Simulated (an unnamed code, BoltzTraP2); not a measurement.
# LuAlN2 (invented, alpha-NaFeO2 type): band edges, effective masses and transport

Aim: where do the bands of LuAlN2 (invented, alpha-NaFeO2 type) have their extrema, how heavy are electrons and holes, and what Seebeck coefficient follows?

Calculated with the unnamed code; DFT PBE, scalar-relativistic, plane waves, PAW.

## (1) The starting structure

The structure is trigonal, space group R-3m (No. 166). The conventional cell has a = 3.051 Å, b = 3.051 Å, c = 14.948 Å, α = 90.00°, β = 90.00°, γ = 120.00°. Nearest to Al lie 6 N at 2.16 Å. Nearest to Lu lie 6 N at 2.16 Å. Nearest to N lie 3 Al at 2.16 Å and 3 Lu at 2.16 Å. Farther neighbours and most contacts between anions are not listed.

Structure file:

```cif
data_structure
_symmetry_space_group_name_H-M 'P 1'
_symmetry_Int_Tables_number 1
_cell_length_a 5.2848
_cell_length_b 5.2848
_cell_length_c 5.2848
_cell_angle_alpha 33.557
_cell_angle_beta 33.557
_cell_angle_gamma 33.557
_cell_volume 40.17
loop_
_atom_site_label
_atom_site_type_symbol
_atom_site_fract_x
_atom_site_fract_y
_atom_site_fract_z
_atom_site_occupancy
Al1 Al 0.00000 0.00000 0.00000 1
Lu2 Lu 0.50000 0.50000 0.50000 1
N3 N 0.25000 0.25000 0.25000 1
N4 N 0.75000 0.75000 0.75000 1
```

## (2) A first look on a coarse mesh

A cheap first run: it tells metal from semiconductor and sets the mesh and the occupations of what follows.

Input file input.yaml:

```yaml
crystal:
  lattice:
    - [1.525583, 0.880796, 4.982533]
    - [-1.525583, 0.880796, 4.982533]
    - [0.0, -1.761591, 4.982533]
  atoms:
    - { symbol: Al, position: [1.0, 0.0, 0.0] }
    - { symbol: Lu, position: [0.5, 0.5, 0.5] }
    - { symbol: "N", position: [0.25, 0.25, 0.25] }
    - { symbol: "N", position: [0.75, 0.75, 0.75] }
kpoints:
  mp_grid: { grid: [9, 9, 9] }
hamiltonian:
  xc: pbe
scf:
  occupations: { method: gaussian, width: 0.1 }
output:
  forces: true
  stress: true
  eigenvalues: true
```

The run is started by

```sh
> dft run input.yaml --threads 2 --pin off --max-ram 5120MiB --backend cpu --events-out ev --progress --plain --runs-dir out
```

Numbers of over 12 decimals in the logs are rounded to 6 here.

Log:

```text
basis.fft_grid_basis auto: the FFT boxes are laid along the combinations [[1, 0, -1], [0, 1, -1], [0, 0, 1]] of the cell's own vectors, 3.051, 3.051 and 5.285 Å long. The dense box has 24×24×36 points. Along the cell's own vectors, as sized, it would have 36×36×36, 2.25 times as many. Of the 12 symmetry operations that the crystal satisfies within crystal.symmetry.tolerance (time reversal apart; of a slab, those that [...]
Engine: dft, x86_64-unknown-linux-gnu
Pseudopotentials: kind: paw
Pseudopotential: Al, paw, valence charge 3, recommended cutoff 420 eV (normal), Al.paw
Pseudopotential: Lu, paw, valence charge 25, recommended cutoff 420 eV (normal), Lu.paw
Pseudopotential: N, paw, valence charge 5, recommended cutoff 420 eV (normal), N.paw
Functional definition: PBE
  parameter kappa = 0.804
  parameter beta = 0.066725
  exchange = pbe_x(kappa = kappa, mu = beta*pi^2/3)
  correlation = pbe_c(beta = beta)
Crystal: 4 atoms, lattice volume = 40.171 Å³
Basis set: ecut = 420 eV, 779 PW (Γ), FFT grids on a1−a3, a2−a3, a3, exchange–correlation on 48×48×72 points (8 copies of the dense FFT grid, shifted against one another)
Bands: 23, of which v1, the nominal top of the filled ones, is band 19 counted from 1 (18 counted from 0)
Symmetry: 12 space group operations
Space group: R-3m (ITA 166), of the structure as read, at distance tolerance 3.4e-5 Å
k-points: 85 of 729
Non-local potential: Al, projectors of the file, l = 0: 2, l = 1: 2, l = 2: 1
Non-local potential: Lu, projectors of the file, l = 0: 3, l = 1: 2, l = 2: 2, l = 3: 3
Non-local potential: N, projectors of the file, l = 0: 2, l = 1: 2, l = 2: 1
PAW form: soft (Blöchl's): semilocal exchange-correlation on the pseudo side does not see the compensation charge
PAW one-centre angular grid: Al, 110 points (default); XC on 64 Gauss nodes
PAW one-centre angular grid: Lu, 590 points (default); XC on 64 Gauss nodes
PAW one-centre angular grid: N, 110 points (default); XC on 64 Gauss nodes
Initial density: superposition of atomic densities (neutral atoms: chi_scale 0, normalization atom), corrected by the library's trained network
Initial wavefunctions: pseudopotential atomic-orbital guess
Functional: x = pbe(κ = 0.804, μ = 0.219515), c = pbe(β = 0.066725)
SCF iter   1: F=—  HF=-16042.216105 eV  |F-HF|=—  |Δ(HF+E_count)|=         —  Δρ=3.61e-3  dr2=3.65e-3  ethr=1.77e-3  ⟨swp⟩=6.9  Hψ=11681  notcnv=0
preconditioner: auto → none  [insulator: Δε(μ)=1.123 eV  Ē_g=13.506 eV  σ=0.100 eV  W_gap=1.00  n_scr=16 (ndim 8)  ℏωp=35.2 eV  f_vac=0.000  D(μ)=0.00/eV (n_scr^D=0)  ε∞_Penn≈7.8]
SCF iter   2: F=—  HF=-16042.213646 eV  |F-HF|=—  |Δ(HF+E_count)|=   2.46e-3  Δρ=1.20e-3  dr2=2.49e-4  ethr=9.61e-6  ⟨swp⟩=3.2  Hψ=5359  notcnv=0
SCF iter   3: F=—  HF=-16042.213503 eV  |F-HF|=—  |Δ(HF+E_count)|=   1.42e-4  Δρ=6.75e-4  dr2=1.10e-4  ethr=6.55e-7  ⟨swp⟩=3.5  Hψ=4987  notcnv=0
SCF iter   4: F=—  HF=-16042.213451 eV  |F-HF|=—  |Δ(HF+E_count)|=   5.26e-5  Δρ=1.86e-4  dr2=6.83e-6  ethr=2.91e-7  ⟨swp⟩=2.5  Hψ=3993  notcnv=0
SCF iter   5: F=—  HF=-16042.213484 eV  |F-HF|=—  |Δ(HF+E_count)|=   3.31e-5  Δρ=4.34e-5  dr2=1.56e-6  ethr=1.80e-8  ⟨swp⟩=2.1  Hψ=3556  notcnv=0
SCF iter   6: F=-16042.213483 eV  HF=-16042.213483 eV  |F-HF|=4.17e-8  |Δ(HF+E_count)|=   3.56e-7  Δρ=1.04e-5  dr2=4.60e-8  ethr=2.63e-10  ⟨swp⟩=8.1  Hψ=14838  notcnv=0
SCF 1 converged in 6 iterations: F = -16042.213483 eV  dr2 = 4.60e-8
  greatest PAW one-centre occupation: 0.998 electrons in one spin orbital (limit 2), on the Lu atom at site 1 (counted from 0), in its partial waves of l = 0
SCF converged after 6 iterations
Free energy (F): -16042.213483 eV
Harris-Foulkes:  -16042.213483 eV  (|F-HF|=4.17e-8)
Internal energy: -16042.213483 eV  (E = F + TS)
E sigma→0 (E₀):  -16042.213483 eV
Fermi energy:    16.838419 eV
--- Per-component energies (eV) ---
  E_band       = 227.254716
  E_kinetic    = 728.909530
  E_local      = -7699.668633  (includes V_loc(G=0)·N_el)
  E_nonlocal   = 674.881197
  E_hartree    = 3335.505794
  E_xc         = -388.019363
  E_vxc        = -453.479786  (∫ρ·V_xc dr)
  E_paw        = -8097.707714  (= ΣΔE_a)
  E_vpaw       = 305.588718  (= ΣTr[D̂ρ^β])
  E_aug_tail   = 0.000234  (compensation charges beyond the density's cutoff)
  E_ewald      = -4596.114528
  E_smearing   = -0.000000  (= −TS)
  E_closure    = 0.000000  (closes the sum)
  Σ components = -16042.213483   (vs F -16042.213483, Δ=0.00e0)
--- Forces (eV/Å), atoms counted from 1 ---
  atom   1  Al     0.00000000     0.00000000    -0.00000000
  atom   2  Lu    -0.00000000     0.00000000    -0.00000000
  atom   3  N      0.00000000     0.00000013     4.00891757
  atom   4  N     -0.00000000    -0.00000013    -4.00891757
  max |Σ_I F_I| component: 8.88e-16 eV/Å
--- Stress (GPa, compression-positive) ---
       35.323574       0.000000      -0.000000
        0.000000      35.323574      -0.000000
       -0.000000      -0.000000      21.607674
  P = ⅓ Tr σ = 30.7516 GPa (307.516 kbar)
--- Band table (eV; the first three rows and the last of 85) ---
  k-point 0: bands = [... 15 lower, 13.7833, 16.2221, 16.2221, 16.2937, 19.8986, 21.3080, 21.3080, 21.7026]
  k-point 1: bands = [... 15 lower, 13.8730, 15.4177, 15.9633, 16.1438, 20.4082, 20.8456, 21.8141, 22.1013]
  k-point 2: bands = [... 15 lower, 13.9468, 14.3062, 15.4048, 15.6115, 20.1230, 21.0727, 22.9619, 23.0696]
  k-point 84: bands = [... 15 lower, 13.9683, 14.7321, 15.1437, 15.5959, 20.4667, 21.3442, 21.7420, 22.0361]
```

It took 1.2 s on 2 threads of AMD EPYC 9R45, shared host; peak memory 0.41 GiB.

The column dr2 measures how far the density is from self-consistency, as an energy; F and HF (Harris–Foulkes) agree once it is small.

This step gave:

| Property | Result |
| --- | --- |
| free energy | -16042.2135 eV |
| pressure | 30.75 GPa |
| energy per atom | -4010.5534 eV |
| volume per atom | 10.04 Å³ |
| VBM k | 0, 0, 0 |
| CBM k | 0.1111, -0.4444, -0.4444 |
| gap on the ground-state mesh | 1.105 eV |
| direct gap on the ground-state mesh | 2.318 eV |

Force by atom:

```
atom  x (eV/Å)  y (eV/Å)  z (eV/Å)  size
 Al1      0.00      0.00      0.00  0.00
 Lu2      0.00      0.00      0.00  0.00
  N3      0.00      0.00      4.01  4.01
  N4      0.00      0.00     -4.01  4.01
```

The cell starts compressed (30.8 GPa), and the mesh shows a gap of 1.11 eV.

## (3) Rough relaxation

The start is far from rest, so a rough relaxation on the coarse mesh comes first.

input.yaml, as its differences from that of step 2:

```diff
@@ -20 +20,6 @@
   eigenvalues: true
+relax:
+  adjacent_minimum: "off"
+  f_tol: 0.05
+  max_steps: 80
+  cell: { stress_tol: 0.5 }
```

Log:

```text
[...]
Crystal: 4 atoms, lattice volume = 40.171 Å³
Basis set: ecut = 420 eV, 779 PW (Γ), FFT grids on a1−a3, a2−a3, a3, exchange–correlation on 48×48×72 points (8 copies of the dense FFT grid, shifted against one another)
Bands: 23, of which v1, the nominal top of the filled ones, is band 19 counted from 1 (18 counted from 0)
Symmetry: 12 space group operations
[...]
k-points: 85 of 729
[...]
SCF iter   1: F=—  HF=-16042.216105 eV  |F-HF|=—  |Δ(HF+E_count)|=         —  Δρ=3.61e-3  dr2=3.65e-3  ethr=1.77e-3  ⟨swp⟩=6.9  Hψ=11681  notcnv=0
[...]
SCF iter   6: F=-16042.213483 eV  HF=-16042.213483 eV  |F-HF|=4.16e-8  |Δ(HF+E_count)|=   3.56e-7  Δρ=1.04e-5  dr2=4.59e-8  ethr=2.63e-10  ⟨swp⟩=8.1  Hψ=14841  notcnv=0
SCF 1 converged in 6 iterations: F = -16042.213483 eV  dr2 = 4.59e-8
[...]
relax step   1: F+E_penalty+E_count = -16042.21348336 eV  Δ(F+E_penalty+E_count) = +0.000e0 eV  max|allowed force component| = 4.009e0 eV/Å  Δτ_max = 0.0000 Å  P = +30.752 GPa  Ω = 40.171 Å³  (6 SCF iters, dr2 threshold 1.00e-7 eV, accepted)
Crystal: 4 atoms, lattice volume = 44.074 Å³
Basis set: ecut = 420 eV, 881 PW (Γ), FFT grids on a1−a3, a2−a3, a3, exchange–correlation on 48×48×72 points (8 copies of the dense FFT grid, shifted against one another)
[...]
iter 1 solved again at ethr=1.03e-3 eV; its pass at ethr=3.10e-3 eV (dr2=3.92e-1 eV) is discarded
[...]
SCF iter   7: F=-16043.034514 eV  HF=-16043.034514 eV  |F-HF|=4.29e-9  |Δ(HF+E_count)|=   1.28e-7  Δρ=3.51e-5  dr2=1.95e-7  ethr=1.05e-9  ⟨swp⟩=12.3  Hψ=16233  notcnv=0
SCF 2 converged in 7 iterations: F = -16043.034514 eV  dr2 = 1.95e-7
relax step   2: F+E_penalty+E_count = -16043.03451432 eV  Δ(F+E_penalty+E_count) = -8.210e-1 eV  max|allowed force component| = 4.967e-2 eV/Å  Δτ_max = 0.1414 Å  P = -0.317 GPa  Ω = 44.074 Å³  energy of the carried Pulay correction = -1.391e-2 eV  (7 SCF iters, dr2 threshold 4.00e-7 eV, accepted)
Crystal: 4 atoms, lattice volume = 44.367 Å³
Basis set: ecut = 420 eV, 845 PW (Γ), FFT grids on a1−a3, a2−a3, a3, exchange–correlation on 48×48×72 points (8 copies of the dense FFT grid, shifted against one another)
[...]
SCF iter   6: F=-16043.060215 eV  HF=-16043.060215 eV  |F-HF|=5.42e-9  |Δ(HF+E_count)|=   2.24e-7  Δρ=1.50e-5  dr2=3.13e-8  ethr=1.05e-9  ⟨swp⟩=11.4  Hψ=15018  notcnv=0
SCF 3 converged in 6 iterations: F = -16043.060215 eV  dr2 = 3.13e-8
relax step   3: F+E_penalty+E_count = -16043.06021505 eV  Δ(F+E_penalty+E_count) = -2.570e-2 eV  max|allowed force component| = 2.005e-1 eV/Å  Δτ_max = 0.0106 Å  P = -1.969 GPa  Ω = 44.367 Å³  energy of the carried Pulay correction = -1.490e-2 eV  (6 SCF iters, dr2 threshold 4.00e-7 eV, accepted)
[...]
relax step   4: F+E_penalty+E_count = -16043.07943104 eV  Δ(F+E_penalty+E_count) = -1.922e-2 eV  max|allowed force component| = 2.041e-2 eV/Å  Δτ_max = 0.0093 Å  P = -0.428 GPa  Ω = 44.086 Å³  energy of the carried Pulay correction = -1.395e-2 eV  (6 SCF iters, dr2 threshold 4.00e-7 eV, accepted)
[...]
relax step   5: F+E_penalty+E_count = -16043.07982253 eV  Δ(F+E_penalty+E_count) = -3.915e-4 eV  max|allowed force component| = 2.820e-3 eV/Å  Δτ_max = 0.0008 Å  P = -0.083 GPa  Ω = 44.017 Å³  energy of the carried Pulay correction = -1.371e-2 eV  (6 SCF iters, dr2 threshold 4.00e-7 eV, accepted)
Basis set: ecut = 420 eV, 833 PW (Γ), FFT grids on a1−a3, a2−a3, a3, exchange–correlation on 48×48×80 points (8 copies of the dense FFT grid, shifted against one another)
[...]
SCF iter   6: F=-16043.099180 eV  HF=-16043.099180 eV  |F-HF|=3.46e-10  |Δ(HF+E_count)|=   6.05e-9  Δρ=7.70e-7  dr2=4.44e-10  ethr=7.38e-12  ⟨swp⟩=5.1  Hψ=12079  notcnv=0
SCF 6 converged in 6 iterations: F = -16043.099180 eV  dr2 = 4.44e-10
relax step   6: F+E_penalty+E_count = -16043.09918020 eV  Δ(F+E_penalty+E_count) = -1.936e-2 eV  max|allowed force component| = 3.069e-3 eV/Å  Δτ_max = 0.0000 Å  P = +0.435 GPa  Ω = 44.017 Å³  stress off target by 4.87e-1 GPa  SCF on the basis re-selected at this cell (its energy is not comparable with the rows above)  (6 SCF iters)
basis re-selected at this cell: Δ(F+E_penalty+E_count) = -1.936e-2 eV, ΔP = +0.518 GPa vs the last step (what re-selecting the basis moved, of the pressure what is left beyond the Pulay correction that the steps carried, after the strain that the cell walked since its last selection, with what the two solves' SCF thresholds leave and, on support functions, any second-order correction that the steps lacked; it is no measure of the basis error at this ecutwfc). The dense FFT grid was sized anew with the basis: this SCF ran on 24×24×40 points, the steps before it on 24×24×36, so part of this shift can come from that change (see relax.cell in the input reference). [rest of the remark cut]
SCF converged after 6 iterations
Free energy (F): -16043.099180 eV
[...]
Internal energy: -16043.099180 eV  (E = F + TS)
E sigma→0 (E₀):  -16043.099180 eV
Fermi energy:    15.156736 eV
[...]
--- Forces (eV/Å), atoms counted from 1 ---
  atom   1  Al     0.00000000    -0.00000000    -0.00000000
  atom   2  Lu    -0.00000000     0.00000000    -0.00000000
  atom   3  N      0.00000000    -0.00000000    -0.00306944
  atom   4  N     -0.00000000     0.00000000     0.00306944
  max |Σ_I F_I| component: 4.38e-31 eV/Å
--- Stress (GPa, compression-positive) ---
        0.487333       0.000000      -0.000000
        0.000000       0.487333      -0.000000
       -0.000000      -0.000000       0.329938
  P = ⅓ Tr σ = 0.4349 GPa (4.349 kbar)
--- Band table (eV; the first three rows and the last of 85) ---
  k-point 0: bands = [... 15 lower, 12.2769, 14.2886, 14.2886, 14.7892, 17.5337, 19.0830, 19.0931, 19.0931]
  k-point 1: bands = [... 15 lower, 12.2847, 13.4547, 14.0940, 14.4690, 18.0698, 18.5554, 19.5287, 19.5935]
  k-point 2: bands = [... 15 lower, 12.1460, 12.1528, 13.6716, 13.8451, 17.8516, 18.9281, 20.5668, 20.5790]
  k-point 84: bands = [... 15 lower, 12.7487, 12.8889, 13.2547, 13.5252, 18.1003, 18.9257, 19.6799, 19.7687]
--- Relaxed structure (5 steps of the walk, 5 accepted, 1 SCFs on fresh bases) ---
  F+E_penalty+E_count = -16043.09918020 eV   max|allowed force component| = 3.069e-3 eV/Å   (the final SCF, on the basis selected at the relaxed cell)
  cell:  # Å, volume = 44.0166 Å³
    - [1.580823, 0.912689, 5.084626]
    - [-1.580823, 0.912689, 5.084626]
    - [0, -1.825377, 5.084627]
  atoms:
    - { symbol: Al, position: [1.0, 0.0, 5.551115123125783e-17] }
    - { symbol: Lu, position: [0.5, 0.5, 0.5] }
    - { symbol: N, position: [0.259490, 0.259490, 0.259490] }
    - { symbol: N, position: [0.740510, 0.740510, 0.740510] }
```

The job ended after 8.4 s (2 threads; peak memory 0.43 GiB; 16 s of CPU time).

Step by step:

```
step  energy less that of the first step (eV)  largest force component (eV/Å)  pressure (GPa)  volume (Å³)
   1                                   0.0000                          4.0089           30.75        40.17
   2                                  -0.8210                          0.0497           -0.32        44.07
   3                                  -0.8467                          0.2005           -1.97        44.37
   4                                  -0.8659                          0.0204           -0.43        44.09
   5                                  -0.8663                          0.0028           -0.08        44.02
  6*                                  -0.8857                          0.0031            0.43        44.02
```

Relaxation steps marked * repeat the geometry before them on a plane-wave basis chosen anew for their cell, so energy and pressure can jump there.

Forces are held to the 12 operations that the run works with; a distortion that breaks them can't arise in this run.

```
conventional cell, symmetrised  before   after  change
                         a (Å)   3.051   3.162  +3.6 %
                         b (Å)   3.051   3.162  +3.6 %
                         c (Å)  14.948  15.254  +2.0 %
              volume (Å³/atom)   10.04   11.00  +9.6 %
```

The atoms that moved most (Å, as changes of fractional coordinates times the final cell):

```
atom     dx     dy      dz  length
  N3  0.000  0.000   0.145   0.145
  N4  0.000  0.000  -0.145   0.145
```

Final coordinates:

```xyz
4
Lattice="1.5808 0.9127 5.0846 -1.5808 0.9127 5.0846 0.0000 -1.8254 5.0846" Properties=species:S:1:pos:R:3 pbc="T T T"
Al    1.5808    0.9127    5.0846
Lu    0.0000    0.0000    7.6269
N     0.0000    0.0000    3.9582
N     0.0000    0.0000   11.2957
```

This step gave:

| Item | Value |
| --- | --- |
| free energy | -16043.0992 eV |
| pressure | 0.4349 GPa |
| energy per atom | -4010.7748 eV |
| volume per atom | 11.00 Å³ |
| gap on the ground-state mesh | 0.7580 eV |
| direct gap on the ground-state mesh | 2.227 eV |

The relaxation ends with a largest force component of 0.0031 eV/Å and a pressure of 0.43 GPa.

## (4) Relaxation

Gaps and masses hang on the geometry, which is therefore relaxed at this level first.

Input file input.yaml:

```yaml
crystal:
  lattice:
    - [1.5808233149, 0.9126889365, 5.0846264749]
    - [-1.5808233149, 0.9126889365, 5.0846264749]
    - [0.0, -1.8253773627, 5.0846265665]
  atoms:
    - { symbol: Al, position: [1.0, 0.0, 0.0] }
    - { symbol: Lu, position: [0.5, 0.5, 0.5] }
    - { symbol: "N", position: [0.2594897346, 0.2594897346, 0.2594897346] }
    - { symbol: "N", position: [0.7405102654, 0.7405102654, 0.7405102654] }
kpoints:
  mp_grid: { grid: [12, 12, 12] }
hamiltonian:
  xc: pbe
scf:
  occupations: { method: gaussian, width: 0.02 }
output:
  forces: true
  stress: true
  eigenvalues: true
relax:
  adjacent_minimum: "off"
  f_tol: 0.005
  max_steps: 80
  cell: { stress_tol: 0.05 }
```

Log:

```text
[...]
Crystal: 4 atoms, lattice volume = 44.017 Å³
Basis set: ecut = 420 eV, 833 PW (Γ), FFT grids on a1−a3, a2−a3, a3, exchange–correlation on 48×48×80 points (8 copies of the dense FFT grid, shifted against one another)
Bands: 23, of which v1, the nominal top of the filled ones, is band 19 counted from 1 (18 counted from 0)
Symmetry: 12 space group operations
[...]
--- Relaxed structure (4 steps of the walk, 4 accepted, 1 SCFs on fresh bases) ---
[...]
cell:  # Å, volume = 44.1100 Å³
    - [1.582190, 0.913478, 5.086616]
    - [-1.582190, 0.913478, 5.086616]
    - [0, -1.826955, 5.086616]
  atoms:
    - { symbol: Al, position: [1.0, 0.0, 0.0] }
    - { symbol: Lu, position: [0.500000, 0.500000, 0.5] }
    - { symbol: N, position: [0.259454, 0.259454, 0.259454] }
    - { symbol: N, position: [0.740546, 0.740546, 0.740546] }
[key lines of the parts left out:]
SCF converged after 6 iterations
Free energy (F): -16043.099533 eV
Fermi energy:    15.096713 eV
P = ⅓ Tr σ = 0.0168 GPa (0.168 kbar)
```

It took 13 s on 2 threads; peak memory 0.52 GiB.

Little changed from the start: no atom moved by 0.005 Å and no cell edge by 0.1 %.

Numbers from this step:

| Item | Value |
| --- | --- |
| free energy | -16043.0995 eV |
| pressure | 0.01682 GPa |
| energy per atom | -4010.7749 eV |
| volume per atom | 11.03 Å³ |
| CBM k | 0, -0.5, -0.5 |
| gap on the ground-state mesh | 0.6910 eV |
| direct gap on the ground-state mesh | 2.208 eV |

(Part 1 of 4 ends here.)

[Launcher and loader lines and one remark on files are left out of these logs.]

[Logs are printed without paths, hosts, clocks, repeated set-up lines and the standing remarks that a program may print on its own settings, such as how far it seeks lower states.]

[Hosts, paths, dates, database ids (printed as entryN), source tags and the programs' standing remarks are cut or masked in the printed files.]
